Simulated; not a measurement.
# Li(110) / 5.0 Å vacuum / Li(110): how fine must the k-mesh be?

How does the current of Li(110) / 5.0 Å vacuum / Li(110) move with the k-mesh?

Method: plane-wave DFT, PBE, PAW files; density and current solved under bias between two reservoirs (Landauer), atoms on ideal sites.

Report form: the programs' logs are mostly left out.

## 1. The structure

The cell holds 20 atoms: 20 Li. Cell: a = 3.040 Å, b = 3.040 Å, c = 63.675 Å, α = 90.0°, β = 90.0°, γ = 109.5°. It derives from Li. Regions: left lead, 10 atoms (10 Li); right lead, 10 atoms (10 Li). Vacuum lies along c.

## 2. Transmission mesh of span 12 Å

This rung takes 4×4 points for the density and 6×6 for the transmission; the ladder names a rung by the width, 12 Å, that the transmission's count times the spacing of lattice rows has to reach. The coarsest rung comes first, to see how wrong a quick look can be.

y

The input, input.yaml:

```yaml
crystal:
  lattice:
    - [1.755, -2.481944802, 0.0]
    - [1.755, 2.481944802, 0.0]
    - [0.0, 0.0, 63.6750064354]
  atoms:
    - { symbol: Li, position: [0.0, 0.0, 0.1099332437] }
    - { symbol: Li, position: [0.5, 0.5, 0.1489115641] }
    - { symbol: Li, position: [0.0, 0.0, 0.1878898845] }
    - { symbol: Li, position: [0.5, 0.5, 0.2268682049] }
    - { symbol: Li, position: [0.0, 0.0, 0.2658465253] }
    - { symbol: Li, position: [0.5, 0.5, 0.3048248457] }
    - { symbol: Li, position: [0.0, 0.0, 0.3438031661] }
    - { symbol: Li, position: [0.5, 0.5, 0.3827814865] }
    - { symbol: Li, position: [0.0, 0.0, 0.4217598069] }
    - { symbol: Li, position: [0.5, 0.5, 0.4607381273] }
    - { symbol: Li, position: [0.5, 0.5, 0.5392618727] }
    - { symbol: Li, position: [0.0, 0.0, 0.5782401931] }
    - { symbol: Li, position: [0.5, 0.5, 0.6172185135] }
    - { symbol: Li, position: [0.0, 0.0, 0.6561968339] }
    - { symbol: Li, position: [0.5, 0.5, 0.6951751543] }
    - { symbol: Li, position: [0.0, 0.0, 0.7341534747] }
    - { symbol: Li, position: [0.5, 0.5, 0.7731317951] }
    - { symbol: Li, position: [0.0, 0.0, 0.8121101155] }
    - { symbol: Li, position: [0.5, 0.5, 0.8510884359] }
    - { symbol: Li, position: [0.0, 0.0, 0.8900667563] }
kpoints:
  mp_grid: { grid: [4, 4, 1] }
hamiltonian:
  xc: pbe
scf:
  occupations: { method: fermi_dirac, width: 0.1 }
  max_iter: 80
output:
  current_voltage:
    leads: [[4, 6], [14, 16]]
    bias: [0.5]
    kmesh: [6, 6]
    de: 0.036
    electrode_ends: [9, 10]
  write_potential: true
  write_density: true
  volumetric_format: npy
```

The run is started by

```
$ dft run input.yaml --threads 8 --pin off --max-ram 14336MiB --backend cpu --events-out ev --progress --plain --runs-dir out
```

Wall time 36 s (8 threads of Arm Neoverse V1, shared host); peak memory 2.1 GiB; 4 min of CPU time.

The run finished; it serves as a test, and its numbers are not taken as the result.

## 3. Transmission mesh of span 25 Å

This rung takes 7×7 points for the density and 10×10 for the transmission; the ladder names a rung by the width, 25 Å, that the transmission's count times the spacing of lattice rows has to reach.

f

Edit input.yaml of step 2 so:

```diff
@@ -27,3 +27,3 @@
 kpoints:
-  mp_grid: { grid: [4, 4, 1] }
+  mp_grid: { grid: [7, 7, 1] }
 hamiltonian:
@@ -37,3 +37,3 @@
     bias: [0.5]
-    kmesh: [6, 6]
+    kmesh: [10, 10]
     de: 0.036
```

Elapsed: 81 s, on 8 threads; peak memory 2.9 GiB.

The run finished; it serves as a test, and its numbers are not taken as the result.

## 4. Transmission mesh of span 50 Å

This rung takes 7×7 points for the density and 18×18 for the transmission; the ladder names a rung by the width, 50 Å, that the transmission's count times the spacing of lattice rows has to reach.

n

Edit input.yaml of step 3 so:

```diff
@@ -37,3 +37,3 @@
     bias: [0.5]
-    kmesh: [10, 10]
+    kmesh: [18, 18]
     de: 0.036
```

It took 2.5 min on 8 threads; peak memory 2.9 GiB; 16 min of CPU time.

This step gave:

- free energy: -4092.9209 eV
- energy at zero smearing: -4092.7594 eV
- Fermi energy: 0.002789 eV
- conductance at 0 V: 2.13e14 S/m²
- conductance at 0 V per cell: 0.2397 G₀
- current at 0.5 V: 8.80e-6 A
- voltage drop at 0.5 V: 0.4059 V
- cell area: 8.712 Å²
- I/V at the lowest positive bias, per cell: 0.2271 G₀

Cell area 8.712 Å². Table of current through one cell, I by bias:

```
bias (V)  current through one cell, I (μA)
   0.000                                 0
   0.500                              8.80
```

Curves for up to five of the biases; the window between the two Fermi levels is ±V/2. The transmission per spin, zone mean by energy, zero at the mean Fermi level; read off at these points:

```
energy (eV)    0 V  0.5 V
     -0.540      -  0.140
     -0.504      -  0.147
     -0.468      -  0.153
     -0.432      -  0.159
     -0.396      -  0.165
     -0.360      -  0.171
     -0.324      -  0.179
     -0.288  0.188  0.184
     -0.252  0.195  0.190
     -0.216  0.202  0.198
     -0.180  0.209  0.205
     -0.144  0.215  0.210
     -0.108  0.221  0.217
     -0.072  0.228  0.223
     -0.036  0.235  0.230
      0.000  0.240  0.235
      0.036  0.245  0.239
      0.072  0.250  0.242
      0.108  0.256  0.242
      0.144  0.260  0.241
      0.180  0.263  0.243
      0.216  0.267  0.244
      0.252  0.268  0.244
      0.288  0.268  0.237
      0.324      -  0.242
      0.360      -  0.242
      0.396      -  0.245
      0.432      -  0.244
      0.468      -  0.246
      0.504      -  0.246
      0.540      -  0.240
```

The open channels of the leads at 0 V, zone mean by energy, zero at the Fermi level:

```
energy (eV)  channels left  channels right
     -0.288          0.781           0.781
     -0.252          0.793           0.793
     -0.216          0.806           0.806
     -0.180          0.806           0.806
     -0.144          0.806           0.806
     -0.108          0.806           0.806
     -0.072          0.836           0.836
     -0.036          0.836           0.836
      0.000          0.849           0.849
      0.036          0.836           0.836
      0.072          0.861           0.861
      0.108          0.873           0.873
      0.144          0.873           0.873
      0.180          0.873           0.873
      0.216          0.898           0.898
      0.252          0.898           0.898
      0.288          0.898           0.898
```

The Hartree potential energy less that at 0 V, planar mean, 0.5 V by z:

```
z (Å)  Hartree potential energy less that at 0 V, planar mean, 0.5 V (eV)
    0                                                            -0.00175
    2                                                              0.0994
    4                                                               0.196
    6                                                               0.252
    8                                                               0.245
   10                                                               0.243
   12                                                               0.236
   14                                                               0.230
   16                                                               0.215
   18                                                               0.201
   20                                                               0.209
   22                                                               0.210
   24                                                               0.213
   26                                                               0.209
   28                                                               0.204
   30                                                               0.206
   32                                                              0.0167
   34                                                              -0.229
   36                                                              -0.193
   38                                                              -0.192
   40                                                              -0.208
   42                                                              -0.212
   44                                                              -0.215
   46                                                              -0.206
   48                                                              -0.221
   50                                                              -0.239
   52                                                              -0.244
   54                                                              -0.251
   56                                                              -0.252
   58                                                              -0.257
   60                                                              -0.187
   62                                                             -0.0867
```

The biased cycles converged, and the potential of a lead differs from one period to the next by at most 28 meV, within some hundredths of an eV as wanted.

## 5. Transmission mesh of span 90 Å

This rung takes 10×10 points for the density and 32×32 for the transmission; the ladder names a rung by the width, 90 Å, that the transmission's count times the spacing of lattice rows has to reach.

r

Edit input.yaml of step 4 so:

```diff
@@ -27,3 +27,3 @@
 kpoints:
-  mp_grid: { grid: [7, 7, 1] }
+  mp_grid: { grid: [10, 10, 1] }
 hamiltonian:
@@ -37,3 +37,3 @@
     bias: [0.5]
-    kmesh: [18, 18]
+    kmesh: [32, 32]
     de: 0.036
```

It took 6.3 min on 8 threads; peak memory 3.3 GiB; 40 min of CPU time.

Numbers from this step:

```
free energy                               : -4092.8271 eV
energy at zero smearing                   : -4092.6491 eV
Fermi energy                              : -7.23e-4 eV
conductance at 0 V                        : 2.15e14 S/m²
conductance at 0 V per cell               : 0.2417 G₀
current at 0.5 V                          : 8.87e-6 A
voltage drop at 0.5 V                     : 0.4202 V
I/V at the lowest positive bias, per cell : 0.2290 G₀
```

Cell area 8.712 Å². Current through one cell, I against bias:

```
bias (V)  current through one cell, I (μA)
   0.000                                 0
   0.500                              8.87
```

Curves for up to five of the biases; the window between the two Fermi levels is ±V/2. The transmission per spin, zone mean by energy, zero at the mean Fermi level; read off at these points:

```
energy (eV)    0 V  0.5 V
     -0.540      -  0.143
     -0.504      -  0.149
     -0.432      -  0.161
     -0.396      -  0.167
     -0.324      -  0.181
     -0.288  0.190  0.187
     -0.216  0.204  0.201
     -0.180  0.210  0.207
     -0.144  0.217  0.214
     -0.072  0.229  0.226
     -0.036  0.236  0.232
      0.000  0.242  0.237
      0.036  0.248  0.241
      0.072  0.253  0.242
      0.144  0.262  0.242
      0.180  0.266  0.243
      0.216  0.269  0.242
      0.288  0.272  0.245
      0.324      -  0.244
      0.396      -  0.244
      0.432      -  0.245
      0.504      -  0.242
      0.540      -  0.242
```

The open channels of the leads at 0 V, zone mean by energy, zero at the Fermi level:

```
energy (eV)  channels left  channels right
     -0.288          0.778           0.778
     -0.252          0.786           0.786
     -0.216          0.794           0.794
     -0.180          0.794           0.794
     -0.144          0.804           0.804
     -0.108          0.819           0.819
     -0.072          0.819           0.819
     -0.036          0.827           0.827
      0.000          0.839           0.839
      0.036          0.858           0.858
      0.072          0.866           0.866
      0.108          0.874           0.874
      0.144          0.886           0.886
      0.180          0.899           0.899
      0.216          0.903           0.903
      0.252          0.917           0.917
      0.288          0.915           0.915
```

The Hartree potential energy less that at 0 V, planar mean, 0.5 V by z:

```
z (Å)  Hartree potential energy less that at 0 V, planar mean, 0.5 V (eV)
  0.0                                                              4.1e-4
  2.5                                                               0.127
  5.0                                                               0.236
  7.5                                                               0.246
 10.0                                                               0.242
 12.5                                                               0.233
 15.0                                                               0.222
 17.5                                                               0.215
 20.0                                                               0.215
 22.5                                                               0.215
 25.0                                                               0.216
 27.5                                                               0.209
 30.0                                                               0.204
 32.5                                                             -0.0546
 35.0                                                              -0.214
 37.5                                                              -0.211
 40.0                                                              -0.208
 42.5                                                              -0.209
 45.0                                                              -0.216
 47.5                                                              -0.228
 50.0                                                              -0.240
 52.5                                                              -0.247
 55.0                                                              -0.252
 57.5                                                              -0.259
 60.0                                                              -0.185
 62.5                                                             -0.0593
```

The conductance at 0 V is 2.1e14 S/m², 0.83 % over the 2.1e14 S/m² of the last finished run.

## 6. The ladder

This step: plane-wave DFT, PBE, PAW files; density and current solved under bias between two reservoirs (Landauer), atoms on ideal sites; current against the mesh across the current.

The current at 0.5 V by span of the transmission's mesh:

```
span of the transmission's mesh (Å)  current at 0.5 V (μA)
                               12.0                   9.18
                               25.0                   8.79
                               50.0                   8.80
                               90.0                   8.87
```

Conductance at 0 V against span of the transmission's mesh:

```
span of the transmission's mesh (Å)  conductance at 0 V (S/m²)
                               12.0                     2.3e14
                               25.0                     2.1e14
                               50.0                     2.1e14
                               90.0                     2.1e14
```

## 7. What came out

| Quantity | Value |
| --- | --- |
| current at 0.5 V, least span asked of the mesh across the current 50 Å | 8.800 µA |
| current at 0.5 V, least span asked of the mesh across the current 90 Å | 8.872 µA |

In words: Over the ladder the current at 0.5 V spans 4.5 %. Against the dearest finished run (6.3 min), the cheapest (36 s) is 3.5 % off in the current and the next-dearest (2.5 min) 0.81 %. The dearest run is a reference, not a converged limit. Both meshes change along the ladder, but the two middle rungs share the density's mesh: between them the current moves by 0.092 %, the effect of the transmission's mesh alone. On every other k-point the current of the dearest run differs by up to 0.065 % (at 0.5 V), a sign, though no proof, that the mesh serves. The drop across the junction at 0.5 V runs from 0.406 to 0.459 V, and the leads' misfit from 22 to 28 meV.

[Logs are printed without paths, hosts, clocks, repeated set-up lines and the standing remarks that a program may print on its own settings, such as how far it seeks lower states.]

[Hosts, paths, dates, database ids (printed as entryN), source tags and the programs' standing remarks are cut or masked in the printed files.]
